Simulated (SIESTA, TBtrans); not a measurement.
# Green-function transport: 9 atomic layers of Ge(001), Ge-terminated, between Au(100) leads (relaxed at zero bias, lead layers held), part 2 of 3

A study of how the conductance of 9 atomic layers of Ge(001), Ge-terminated, between Au(100) leads (relaxed at zero bias, lead layers held) changes with the level of theory. The current runs along the third cell vector; the first and last atoms are layers of the leads.

SIESTA 5.4.2 and TBtrans 5.4.2; PBE, numerical atomic orbitals (DZP), PseudoDojo norm-conserving files converted to PSML; other levels are named step by step (the session's first sound run).

So far. Step 2 (Relaxing the channel): The path lists 8 of the run's 9 geometries; the energy of the last one is missing from the table. From the first geometry to the last the energy changes by -0.290 eV. Step 3 (The electrode): SIESTA lists orbital radii in bohr. The longest on the lead's atoms, 6.13 bohr, is 3.24 Å, so two such orbitals overlap up to 6.49 Å; the nearest atoms of layers two apart are 10.63 Å apart. The projectors of the pseudopotentials let the Hamiltonian reach a little farther than the overlap.

## Step 4: The junction at zero bias, case PBE, DZP, periodic

This step: PBE, numerical atomic orbitals (DZP), PseudoDojo norm-conserving files converted to PSML; periodic run of the junction (SIESTA 5.4.2).

System of this step: 9 atomic layers of Ge(001), Ge-terminated, between Au(100) leads as built, then relaxed. The cell holds 35 atoms: 26 Au and 9 Ge. Its edges and angles: a = 4.170 Å, b = 4.170 Å, c = 39.532 Å, α = 90.0°, β = 90.0°, γ = 90.0°. Regions: left electrode layer, 8 atoms (8 Au); scattering region, 19 atoms (10 Au and 9 Ge); right electrode layer, 8 atoms (8 Au). The structure's axis is c.

The junction runs as a periodic cell, and its Hamiltonian is saved for the transmission.

File DEV.fdf:

```
SystemLabel DEV
NumberOfAtoms 35
NumberOfSpecies 2
%block ChemicalSpeciesLabel
  1 79 Au
  2 32 Ge
%endblock ChemicalSpeciesLabel
LatticeConstant 1.0 Ang
%block LatticeVectors
  4.170000 0.000000 0.000000
  0.000000 4.170000 0.000000
  0.000000 0.000000 39.531663
%endblock LatticeVectors
AtomicCoordinatesFormat Ang
%block AtomicCoordinatesAndAtomicSpecies
  0.000000 0.000000 1.042500 1
  2.085000 2.085000 1.042500 1
  2.085000 0.000000 3.127500 1
  0.000000 2.085000 3.127500 1
  0.000000 0.000000 5.212500 1
  2.085000 2.085000 5.212500 1
  2.085000 0.000000 7.297500 1
  0.000000 2.085000 7.297500 1
  0.000000 -0.000000 9.342425 1
  2.085000 2.085000 9.314581 1
  2.085000 0.000000 11.268085 1
  0.000000 2.085000 11.539775 1
  -0.000000 -0.000000 13.073664 2
  2.085000 0.000000 14.527784 2
  2.085000 2.085000 15.936977 2
  -0.000000 2.085000 17.331698 2
  -0.000000 0.000000 18.723386 2
  2.085000 0.000000 20.114588 2
  2.085000 2.085000 21.510099 2
  0.000000 2.085000 22.919722 2
  -0.000000 0.000000 24.376628 2
  2.085000 -0.000000 25.912327 1
  -0.000000 2.085000 26.186540 1
  0.000000 0.000000 28.124726 1
  2.085000 2.085000 28.153302 1
  2.085000 -0.000000 30.195326 1
  0.000000 2.085000 30.190812 1
  0.000000 0.000000 32.234163 1
  2.085000 2.085000 32.234163 1
  2.085000 0.000000 34.319163 1
  0.000000 2.085000 34.319163 1
  0.000000 0.000000 36.404163 1
  2.085000 2.085000 36.404163 1
  2.085000 0.000000 38.489163 1
  0.000000 2.085000 38.489163 1
%endblock AtomicCoordinatesAndAtomicSpecies
XC.Functional GGA
XC.Authors PBE
PAO.BasisSize DZP
PAO.EnergyShift 0.01 Ry
PAO.SplitNorm 0.15
Mesh.Cutoff 300 Ry
ElectronicTemperature 300 K
Spin non-polarized
MaxSCFIterations 200
SCF.MustConverge true
SCF.DM.Tolerance 0.0001
SCF.H.Tolerance 0.001 eV
SCF.Mixer.Method Pulay
SCF.Mixer.Weight 0.05
SCF.Mixer.History 10
WriteMullikenPop 1
%block kgrid.MonkhorstPack
  6 0 0 0.0
  0 6 0 0.0
  0 0 2 0.0
%endblock kgrid.MonkhorstPack
%block TS.Elecs
  Left
  Right
%endblock TS.Elecs
%block TS.Elec.Left
  HS ELEC.TSHS
  DM-init bulk
  chemical-potential Left
  semi-inf-direction -A3
  electrode-position 1
  bulk true
  Eta 0.0001 eV
  Out-of-core true
  tbt.Out-of-core false
%endblock TS.Elec.Left
%block TS.Elec.Right
  HS ELEC.TSHS
  DM-init bulk
  chemical-potential Right
  semi-inf-direction +A3
  electrode-position end -1
  bulk true
  Eta 0.0001 eV
  Out-of-core true
  tbt.Out-of-core false
%endblock TS.Elec.Right
%block TS.ChemPots
  Left
  Right
%endblock TS.ChemPots
%block TS.ChemPot.Left
  mu V/2
  contour.eq
    begin
      C-Left
      T-Left
    end
%endblock TS.ChemPot.Left
%block TS.Contour.C-Left
  part circle
  from -130.0 eV + V/2 to -10 kT + V/2
  points 40
  method g-legendre
%endblock TS.Contour.C-Left
%block TS.Contour.T-Left
  part tail
  from prev to inf
  points 10
  method g-fermi
%endblock TS.Contour.T-Left
%block TS.ChemPot.Right
  mu -V/2
  contour.eq
    begin
      C-Right
      T-Right
    end
%endblock TS.ChemPot.Right
%block TS.Contour.C-Right
  part circle
  from -130.0 eV - V/2 to -10 kT - V/2
  points 40
  method g-legendre
%endblock TS.Contour.C-Right
%block TS.Contour.T-Right
  part tail
  from prev to inf
  points 10
  method g-fermi
%endblock TS.Contour.T-Right
TS.Elecs.Neglect.Principal true
TS.Contours.Eq.Pole 2.5 eV
%block TS.Contours.nEq
  neq
%endblock TS.Contours.nEq
%block TS.Contour.nEq.neq
  part line
  from -|V|/2 - 5 kT to |V|/2 + 5 kT
  delta 0.02 eV
  method mid-rule
%endblock TS.Contour.nEq.neq
Diag.ParallelOverK true
SaveElectrostaticPotential true
DM.UseSaveDM true
SolutionMethod diagon
TS.HS.Save true
```

Command:

```bash
> OMP_NUM_THREADS=1 mpirun -n 4 siesta DEV.fdf > periodic.scf0.out
```

The log of the run:

```text
[set-up: chosen lines alone; mixer, timer, moment and ruler lines and repeats of a warning are left out throughout]
                           *  WELCOME TO SIESTA  *
reinit: Reading from file DEV.fdf
reinit: System Label: DEV
Semicore shell(s) with  8 electrons included in the valence for Au
Semicore shell(s) with 10 electrons included in the valence for Ge
# WARNING: This information might be incomplete!
siesta: System type = bulk
initatomlists: Number of atoms, orbitals, and projectors:     35   656   812
redata: Spin configuration                          = none
redata: Mesh Cutoff                                 =   300.0000 Ry
redata: Max. number of SCF Iter                     =      200
Total number of electrons:   620.000000
siesta: k-grid: Number of k-points = 46
Attempting to read DM from file... Failed...
InitMesh: MESH = 48 x 48 x 432 = 995328
InitMesh: Mesh cutoff (required, used) =   300.000   330.050 Ry
[...]
iscf     Eharris(eV)        E_KS(eV)     FreeEng(eV)     dDmax    Ef(eV) dHmax(eV)
   scf:    1  -117924.439633  -123756.383030  -123756.457129  1.710640 -0.287694369.043259
   scf:    2   141795.760319   -45816.692348   -45816.738270 20.911474 -0.175697**********
   scf:    3  -126081.602342  -126125.821030  -126125.858819 21.148274 -0.924555105.090345
   scf:    4  -126720.623722  -126610.903821  -126610.947985  0.926096 -1.051192 29.862134
   scf:    5  -126628.142375  -126624.483480  -126624.518087  0.148452 -1.119544 23.133689
   scf:    6  -126631.767664  -126632.297746  -126632.333112  0.071314 -1.140430 18.254936
   scf:    7  -126684.809049  -126667.103805  -126667.131512  0.357501 -1.534328  9.246911
   scf:    8  -126674.421497  -126674.763078  -126674.793544  0.259019 -1.926318 18.684603
   scf:    9  -126660.291055  -126677.096756  -126677.115735  0.098941 -2.217181 15.884393
   scf:   10  -126681.377180  -126679.425461  -126679.445919  0.017007 -2.196429 11.248445
   scf:   11  -126680.908967  -126680.201128  -126680.222332  0.010248 -2.187026  9.549788
   scf:   12  -126682.599710  -126681.766937  -126681.790139  0.033285 -2.161388  3.698980
   scf:   13  -126680.336111  -126681.581535  -126681.607508  0.023931 -2.147003  4.757821
   scf:   14  -126681.704588  -126681.948807  -126681.972707  0.013883 -2.173029  1.445481
   scf:   15  -126681.980757  -126681.983921  -126682.008321  0.007161 -2.173487  0.461623
   scf:   16  -126681.986484  -126681.985243  -126682.009665  0.000641 -2.174782  0.413739
   scf:   17  -126681.991674  -126681.990652  -126682.015292  0.003961 -2.181992  0.077229
   scf:   18  -126681.992173  -126681.991649  -126682.016362  0.003369 -2.186937  0.073052
   scf:   19  -126681.991740  -126681.991737  -126682.016465  0.000434 -2.187812  0.023296
   scf:   20  -126681.991796  -126681.991770  -126682.016491  0.000259 -2.188555  0.012545
   scf:   21  -126681.991834  -126681.991804  -126682.016527  0.000400 -2.189333  0.014076
   scf:   22  -126681.991861  -126681.991835  -126682.016566  0.000394 -2.189489  0.014409
   scf:   23  -126681.991856  -126681.991848  -126682.016588  0.000436 -2.189609  0.009950
   scf:   24  -126681.991866  -126681.991857  -126682.016598  0.000237 -2.189547  0.006373
   scf:   25  -126681.991874  -126681.991866  -126682.016606  0.000314 -2.189527  0.003017
   scf:   26  -126681.991868  -126681.991867  -126682.016608  0.000120 -2.189651  0.002072
   scf:   27  -126681.991870  -126681.991869  -126682.016611  0.000213 -2.189853  0.001413
   scf:   28  -126681.991872  -126681.991870  -126682.016612  0.000197 -2.190112  0.000917
   scf:   29  -126681.991871  -126681.991871  -126682.016612  0.000063 -2.190187  0.000990
SCF Convergence by DM+H criterion
max |DM_out - DM_in|         :     0.0000633449
max |H_out - H_in|      (eV) :     0.0009904489
SCF cycle converged after 29 iterations
[...]
siesta: E_KS(eV) =          -126681.9919
[...]
Max    0.230909    constrained
[...]
siesta: Final energy (eV):
siesta:  Band Struct. =  -19314.828032
siesta:       Kinetic =   46490.417681
siesta:       Hartree =  113801.333437
siesta:         Edftu =       0.000000
siesta:       Eso     =       0.000000
siesta:    Ext. field =       0.000000
siesta:         Exch. =  -22410.162337
siesta:         Corr. =   -1353.894624
siesta:     Bulk bias =       0.000000
siesta:   Exch.-corr. =  -23764.056961
siesta:  Ion-electron = -276624.667539
siesta:       Ion-ion =   13414.981511
siesta:       Ekinion =       0.000000
siesta: D3 dispersion =       0.000000
siesta:         Total = -126681.991871
siesta:         Fermi =      -2.190187
[...]
WARNING: BASIS_ENTHALPY and BASIS_HARRIS_ENTHALPY files are deprecated. They will be removed in future releases.
[...]
Job completed
Job completed
```

Wall time 6.9 min (4 MPI ranks of Arm Neoverse V1, shared host); peak memory 1.4 GiB.

Numbers from this step:

```
free energy  : -126682.0166 eV
Fermi energy : -2.190 eV
orbitals     : 656
lead step    : -0.02461 eV
```

This run is periodic; the leads' self-energies come in only at the next step. Counted from each run's Fermi level, the end layer's on-site energies lie 0.025 eV from those of the bulk electrode, a small step on average.

## Step 5: Transmission at zero bias, case PBE, DZP, periodic

This step: PBE, numerical atomic orbitals (DZP), PseudoDojo norm-conserving files converted to PSML; Hamiltonian of the periodic cell between leads' self-energies (TBtrans 5.4.2).

T(E) comes from the Green function of the saved Hamiltonian with both leads attached, energy by energy.

File TBT.fdf:

```
TS.Voltage 0 eV
TBT.HS DEV.TSHS
%block TBT.k
  12 0 0 0.0
  0 12 0 0.0
  0 0 1 0.0
%endblock TBT.k
%block TBT.Contour.line
  from -1.02 eV to 1.02 eV
  delta 0.04 eV
  method mid-rule
%endblock TBT.Contour.line
TBT.T.Bulk true
TBT.DOS.Gf true
TBT.T.Eig 0
TBT.Elecs.Eta 0.0001 eV
%include DEV.fdf
```

Command:

```bash
> OMP_NUM_THREADS=1 mpirun -n 4 tbtrans TBT.fdf > periodic.tbt0.out
```

The log of the run:

```text
[set-up: chosen lines alone; mixer, timer, moment and ruler lines and repeats of a warning are left out throughout]
                           *  WELCOME TO TBtrans  *
reinit: Reading from file TBT.fdf
reinit: System Label: DEV
tbt: Number of transport k-points = 74
tbt: Electronic temperature (reference)             =  300.0000 K
tbt: No applied bias
tbt:           >> Electrodes <<
tbt: >> Left
tbt:   Chemical shift                               =    0.000000 eV
tbt:   Electronic temperature                       =  300.000000 K
tbt:   Electrode self-energy imaginary Eta          =  0.1000E-03 eV
tbt: >> Right
tbt:   Chemical shift                               =    0.000000 eV
tbt:   Electronic temperature                       =  300.000000 K
tbt:   Electrode self-energy imaginary Eta          =  0.1000E-03 eV
ts:              >> TBtrans contour <<
 Left principal cell is perfect!
 Right principal cell is perfect!
Region (19): [A]-device
  [ 9 -- 27 ]
  [ 1 -- 8 ]
  [ 9 -- 14 ]
  [ 28 -- 35 ]
  [ 21 -- 27 ]
Region (4): [TRI] device region
tbt: [memory] sum of electrode and sparse: 11.151 MB
tbt: Estimated file size of DEV.TBT.nc: 9.497 MB
[...]
Currents (ensure entire Fermi function window):
Left -> Right, V [V] / I [A]:  0.00000     V /  0.00000     A
Left -> Right, V [V] / P [W]:  0.00000     V /  0.00000     W
```

Run time: 6.2 min. Hardware: 4 MPI ranks; peak memory 0.23 GiB.

Numbers from this step:

| Item | Value |
| --- | --- |
| transmission at the Fermi level | 0.2816 |
| open channels of the lead | 1.923 |
| conductance | 0.2777 G₀ |
| conductance per area | 1.24e14 S/m² |

One spin. The transmission by energy, zero at the Fermi level:

```csv
energy (eV),transmission
-1.000,0.307
-0.920,0.309
-0.800,0.227
-0.720,0.244
-0.600,0.230
-0.520,0.213
-0.440,0.210
-0.320,0.205
-0.240,0.222
-0.160,0.247
-0.040,0.274
0.000,0.282
0.040,0.283
0.160,0.295
0.240,0.315
0.320,0.311
0.440,0.324
0.520,0.335
0.600,0.366
0.720,0.365
0.800,0.385
0.920,0.424
0.960,0.440
1.000,0.428
```

At the mean Fermi level; k in fractions of b1, b2. Transmission by k, the first 40 of 74 rows:

```csv
k1,k2,weight,t
-0.4167,0,0.01389,1.185
-0.3333,0,0.01389,1.121
-0.25,0,0.01389,1.119
-0.1667,0,0.01389,1.209
-0.08333,0,0.01389,0.2616
0,0,0.006944,0.1896
0.5,0,0.006944,1.562
-0.4167,0.08333,0.01389,0.3199
-0.3333,0.08333,0.01389,0.3721
-0.25,0.08333,0.01389,0.4523
-0.1667,0.08333,0.01389,0.4602
-0.08333,0.08333,0.01389,0.009758
0,0.08333,0.01389,0.2499
0.08333,0.08333,0.01389,0.009758
0.1667,0.08333,0.01389,0.4602
0.25,0.08333,0.01389,0.4523
0.3333,0.08333,0.01389,0.3721
0.4167,0.08333,0.01389,0.3199
0.5,0.08333,0.01389,0.2963
-0.4167,0.1667,0.01389,0.004595
-0.3333,0.1667,0.01389,0.01424
-0.25,0.1667,0.01389,0.02184
-0.1667,0.1667,0.01389,0.6906
-0.08333,0.1667,0.01389,0.4452
0,0.1667,0.01389,1.193
0.08333,0.1667,0.01389,0.4452
0.1667,0.1667,0.01389,0.6906
0.25,0.1667,0.01389,0.02184
0.3333,0.1667,0.01389,0.01424
0.4167,0.1667,0.01389,0.004595
0.5,0.1667,0.01389,3.81e-4
-0.4167,0.25,0.01389,0.02441
-0.3333,0.25,0.01389,0.01683
-0.25,0.25,0.01389,0.01431
-0.1667,0.25,0.01389,0.02061
-0.08333,0.25,0.01389,0.4392
0,0.25,0.01389,1.124
0.08333,0.25,0.01389,0.4392
0.1667,0.25,0.01389,0.02061
0.25,0.25,0.01389,0.01431
```

Mulliken DOS an atom, one spin over height of the atomic layer and energy from the Fermi level.

Ten even steps from '_' (0.055 states/eV) to '@' (0.345 states/eV), each cell a mean:
```
----++==::::::::::==**::::--
::::==--::::::::::--==::::::
::::----::......::----::::::
----**--::::::::::--**--::::
::--**--::......::--++--::::
::--++::..______..::++::::::
----==::..______..::==--::--
----==....______....==::----
==--==::..______..::====++==
::--==....______....==::::::
::::--....______....--::::::
::::--..__________..--::::--
::::--..__________..--::::--
--::--..__________..--::--::
------..__________..==------
------..__________..==----==
------..__________..------::
::------..++--##**%%@@==--::
::::--..__________..--::::::
------....______..::----::--
::----::....__....::==--::::
----==::..______..::==------
```
Columns: height of the atomic layer (Å) from 9.33 to 30.2 (not evenly spaced); rows upwards: energy from the Fermi level (eV) from -1 to 1.

One spin. Table of open channels of the lead by energy, zero at the Fermi level:

```csv
energy (eV),open channels of the lead
-1.000,1.62
-0.960,1.62
-0.880,1.56
-0.840,1.62
-0.800,1.62
-0.720,1.67
-0.680,1.67
-0.640,1.70
-0.560,1.70
-0.520,1.76
-0.440,1.78
-0.400,1.78
-0.360,1.78
-0.280,1.81
-0.240,1.81
-0.200,1.81
-0.120,1.87
-0.080,1.92
-0.040,1.92
0.000,1.92
0.040,1.92
0.080,1.87
0.120,1.87
0.200,1.92
0.240,1.92
0.280,1.92
0.360,1.98
0.400,1.98
0.440,1.98
0.520,1.92
0.560,1.98
0.640,1.98
0.680,1.98
0.720,2.01
0.800,2.06
0.840,2.06
0.880,2.06
0.960,2.09
1.000,2.15
```

One spin; device region. The density of states, device by energy, zero at the Fermi level; read off at these points:

```csv
energy (eV),"density of states, device (states/eV)"
-1.000,2.59
-0.920,2.56
-0.880,2.47
-0.800,2.45
-0.720,2.23
-0.640,2.16
-0.600,5.26
-0.520,2.29
-0.440,2.43
-0.400,2.65
-0.360,2.62
-0.320,2.34
-0.240,2.29
-0.160,2.20
-0.120,2.20
-0.040,2.18
0.000,2.19
0.040,2.27
0.120,2.26
0.160,2.37
0.240,3.42
0.320,2.47
0.360,2.43
0.440,2.55
0.520,2.45
0.600,2.71
0.640,2.75
0.680,3.18
0.720,2.72
0.800,2.46
0.880,2.70
0.920,2.72
1.000,2.89
```

The conductance is 0.278 G0. By hand: With G0 = 2e²/h = 77.48 µS, G = 0.278 × 77.48 µS = 21.5 µS, a resistance of 46.5 kΩ a cell. Per area that is a resistance of 0.00808 Ω µm², or 6.91 fΩ m² once the contact resistance of the lead's 1.916 channels (thermal mean) is taken off.

(Part 2 of 3 ends here.)

[Logs are printed without paths, hosts, clocks, repeated set-up lines and the standing remarks that a program may print on its own settings, such as how far it seeks lower states.]

[Hosts, paths, dates, database ids (printed as entryN), source tags and the programs' standing remarks are cut or masked in the printed files.]

[The hand estimate by Mott's formula is printed only where it lies within 25 % of the full integral.]
